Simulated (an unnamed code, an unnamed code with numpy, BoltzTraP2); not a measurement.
# What limits the mobility in LaAgS2 (invented, alpha-NaFeO2 type), part 2 of 2

Wanted: Fröhlich constants, polaron energies and a first estimate of mobilities in LaAgS2 (invented, alpha-NaFeO2 type). The cell was relaxed beforehand at this level; its volume lies 15.8 % under that of the starting entry.

unnamed code; DFT LDA, scalar-relativistic, plane waves, PAW.

So far. Step 4 (Deformation potentials): One per cent more volume, by uniform scaling, moves the gap of 1.85 eV by +26 meV. Step 5 (Zone-centre phonons and dielectric response): The ions raise the dielectric constant from 9.19 to 39, as means over the axes. At Γ itself the modes leave out the LO-TO term; with it the longitudinal polar modes lie above their transverse partners.

### 6. Models fed with these numbers (continued)

Parabolic valleys; elastic rates added, polar scattering with in-scattering (Rode's ladder). Electrons at 300 K, model:

```
n = N_ionised (cm^-3)  mobility (cm²/Vs)  |S| (uV/K)  conductivity (S/cm)  power factor (uW/cm K²)
              1.00e15               45.2        1178              0.00724                     0.01
              1.00e16               45.1         980               0.0723                   0.0694
              1.00e17                 45         782                0.721                     0.44
              1.00e18               44.1         585                 7.06                     2.42
              1.00e19               41.4         393                 66.4                     10.3
              1.00e20               38.9         213                  623                     28.2
```

Parabolic valleys; elastic rates added, polar scattering with in-scattering (Rode's ladder). Holes at 300 K, model:

```csv
n = N_ionised (cm^-3),mobility (cm²/Vs),|S| (uV/K),conductivity (S/cm),power factor (uW/cm K²)
1.00e15,57.8,1166,0.00927,0.0126
1.00e16,57.8,967,0.0926,0.0867
1.00e17,57.6,769,0.923,0.546
1.00e18,56.4,573,9.04,2.97
1.00e19,53,381,84.9,12.3
1.00e20,49.9,202,799,32.6
```

Isotropic Froehlich model, one effective LO mode; binding, v, w, mass and radius near 0 K, while the mobility takes v and w at 300 K. Polarons, by row:

```csv
carrier,Froehlich alpha,alpha hw (meV),Feynman binding energy (meV),v,w,model mass v²/w² (band masses),radius (Å),Hellwarth mobility at 300 K (cm²/Vs)
electron,1.51,44.3,45.4,3.13,2.74,1.3,27.6,30.2
hole,1.45,42.4,43.4,3.12,2.75,1.28,29.6,41.1
```

300 K, model. Mobility against carriers; values in cm²/Vs:

```
carriers (cm^-3)  electron, mobility  hole, mobility
          1.0e15                45.2            57.8
          1.0e16                45.1            57.8
          1.0e17                  45            57.6
          1.0e18                44.1            56.4
          1.0e19                41.4              53
          1.0e20                38.9            49.9
```

Models at n = N_ionised = 1e16 cm^-3; no intervalley or optical deformation scattering. Table of electron mobility by temperature; values in cm²/Vs:

| temperature (K) | Hellwarth polaron | acoustic | polar optical | impurity | total |
| --- | --- | --- | --- | --- | --- |
| 100 | 165 | 20800 | 665 | 94400 | 627 |
| 150 | 69.4 | 11300 | 178 | 1.6e5 | 174 |
| 200 | 45.8 | 7340 | 89.4 | 2.2e5 | 88.1 |
| 300 | 30.2 | 4000 | 45.7 | 3.8e5 | 45.1 |
| 400 | 24.3 | 2600 | 33.5 | 5.5e5 | 33 |
| 500 | 21.1 | 1860 | 28 | 7.3e5 | 27.5 |
| 700 | 17.4 | 1120 | 22.6 | 1.1e6 | 22 |

Models at n = N_ionised = 1e16 cm^-3; no intervalley or optical deformation scattering. The hole mobility by temperature; values in cm²/Vs:

| temperature (K) | Hellwarth polaron | acoustic | polar optical | impurity | total |
| --- | --- | --- | --- | --- | --- |
| 100 | 225 | 5860 | 891 | 1.2e5 | 738 |
| 150 | 94.6 | 3190 | 239 | 1.9e5 | 218 |
| 200 | 62.4 | 2070 | 120 | 2.8e5 | 112 |
| 300 | 41.1 | 1130 | 61.2 | 4.7e5 | 57.8 |
| 400 | 33 | 732 | 44.9 | 6.8e5 | 41.9 |
| 500 | 28.6 | 524 | 37.5 | 9.1e5 | 34.5 |
| 700 | 23.6 | 316 | 30.2 | 1.4e6 | 26.9 |

Formulas: α = (e²/4πε₀ħ)(1/ε∞ − 1/ε₀)√(m/2ħω) with the density-of-states mass of one valley; Feynman's variational v and w at temperature (Ōsaka), with Hellwarth's mobility on the conductivity mass; acoustic rate ∝ D² kT g(E)/C; Brooks–Herring impurities; elastic rates added at each energy, and the polar term solved with its in-scattering on Rode's ladder of energies E ± ħω; hydrogenic level 13.6 eV · m/ε₀² on the conductivity mass. The relaxation-time rows were computed again from the same inputs, since a first pass had left out the in-scattering and read low.

The models took:

| Property | Result |
| --- | --- |
| masses from | DFT LDA, scalar-relativistic, plane waves, PAW  |
| coupling from | DFT LDA, scalar-relativistic, plane waves, PAW  |
| ε∞ | 9.185  |
| ε static | 39  |
| LO energy | 29.27 meV, effective (Hellwarth-Biaggio B) |
| longitudinal modulus | 113 GPa |
| potential reference | deepest semicore band  |
| electron DOS mass | 0.711 m_e, one valley and band |
| electron conductivity mass | 0.612 m_e |
| electron valleys or bands | 6  |
| electron deformation potential | 2.17 eV (0.5 at least) |
| hole DOS mass | 0.651 m_e, one valley and band |
| hole conductivity mass | 0.476 m_e |
| hole valleys or bands | 6  |
| hole deformation potential | 4.95 eV (0.5 at least) |

### 7. Results

| Item | Value |
| --- | --- |
| electron polaron | α = 1.51, binding 45.4 meV, Hellwarth mobility (polar modes) 30.2 cm²/Vs at 300 K |
| hole polaron | α = 1.45, binding 43.4 meV, Hellwarth mobility (polar modes) 41.1 cm²/Vs at 300 K |
| electron mobility, model, 300 K, 1e17 cm⁻³ | 45 cm²/Vs |
| hole mobility, model, 300 K, 1e17 cm⁻³ | 57.6 cm²/Vs |
| electron hydrogenic level | 5.47 meV, effective-mass donor or acceptor, conductivity mass and static constant |
| electron bohr radius | 33.7 Å |
| hole hydrogenic level | 4.26 meV, effective-mass donor or acceptor, conductivity mass and static constant |
| hole bohr radius | 43.3 Å |
| Fröhlich estimate of the gap shift | -86.7 meV, zero-point, weak-coupling estimate |
| Wannier exciton binding | 43.2, 2.4 meV, with eps_inf and with eps_static |

**Reading.** The relaxation-time mobilities include in-scattering, computed again from the inputs after a first pass without it. Both carriers couple with intermediate strength, and form large polarons of raised mass. The continuum model cannot tell whether a carrier traps itself on a few atoms, as holes do in many halides and oxides. Two models stand side by side: the polaron model dresses the carrier and counts polar modes alone, while the relaxation-time model keeps the bare mass and adds acoustic and impurity scattering, so their mobilities need not agree. Hellwarth's formula also reads low where kT is well under the phonon energy, by about 3kT/2ħω. For electrons at 300 K and 1e16 cm⁻³ the polar optical scattering limits the model's mobility. For holes at 300 K and 1e16 cm⁻³ the polar optical scattering limits the model's mobility. The pressure coefficient in the table follows from the strain along each axis, since pressure strains this cell unevenly. The masses differ strongly by direction, which one averaged mobility hides. These are closed-form models on parabolic, isotropic bands, good for trends. They leave out intervalley, optical deformation and piezoelectric scattering, so where polar coupling is weak the mobilities can be several times too high, for holes up to ten times. Semilocal functionals usually give gaps that are too small, and light masses that are too light along with them. Spin–orbit coupling is left out, which can shift and split bands of the heavier elements. The structure was built on a prototype and is not known to exist; its stability against other structures was not tested. Below cubic symmetry pressure strains the axes unequally, so the pressure coefficient is built from the potentials along the axes and differs from −a/B.

Measured cost of this study's runs, whether or not they are used above (unnamed code, LDA, LaAgS2, 4 atoms, k-mesh 9×9×9, cutoff 420 eV), all on 2 threads of Intel Xeon at 2.60GHz (Ice Lake), shared host:

| run | wall time |
| --- | --- |
| cell relaxation | 15 s |
| SCF and states at listed k-points, from a saved state | 9 s |
| DFPT phonons | 4.9 min |

[Launcher and loader lines and one remark on files are left out of these logs.]

[Logs are printed without paths, hosts, clocks, repeated set-up lines and the standing remarks that a program may print on its own settings, such as how far it seeks lower states.]

[Hosts, paths, dates, database ids (printed as entryN), source tags and the programs' standing remarks are cut or masked in the printed files.]
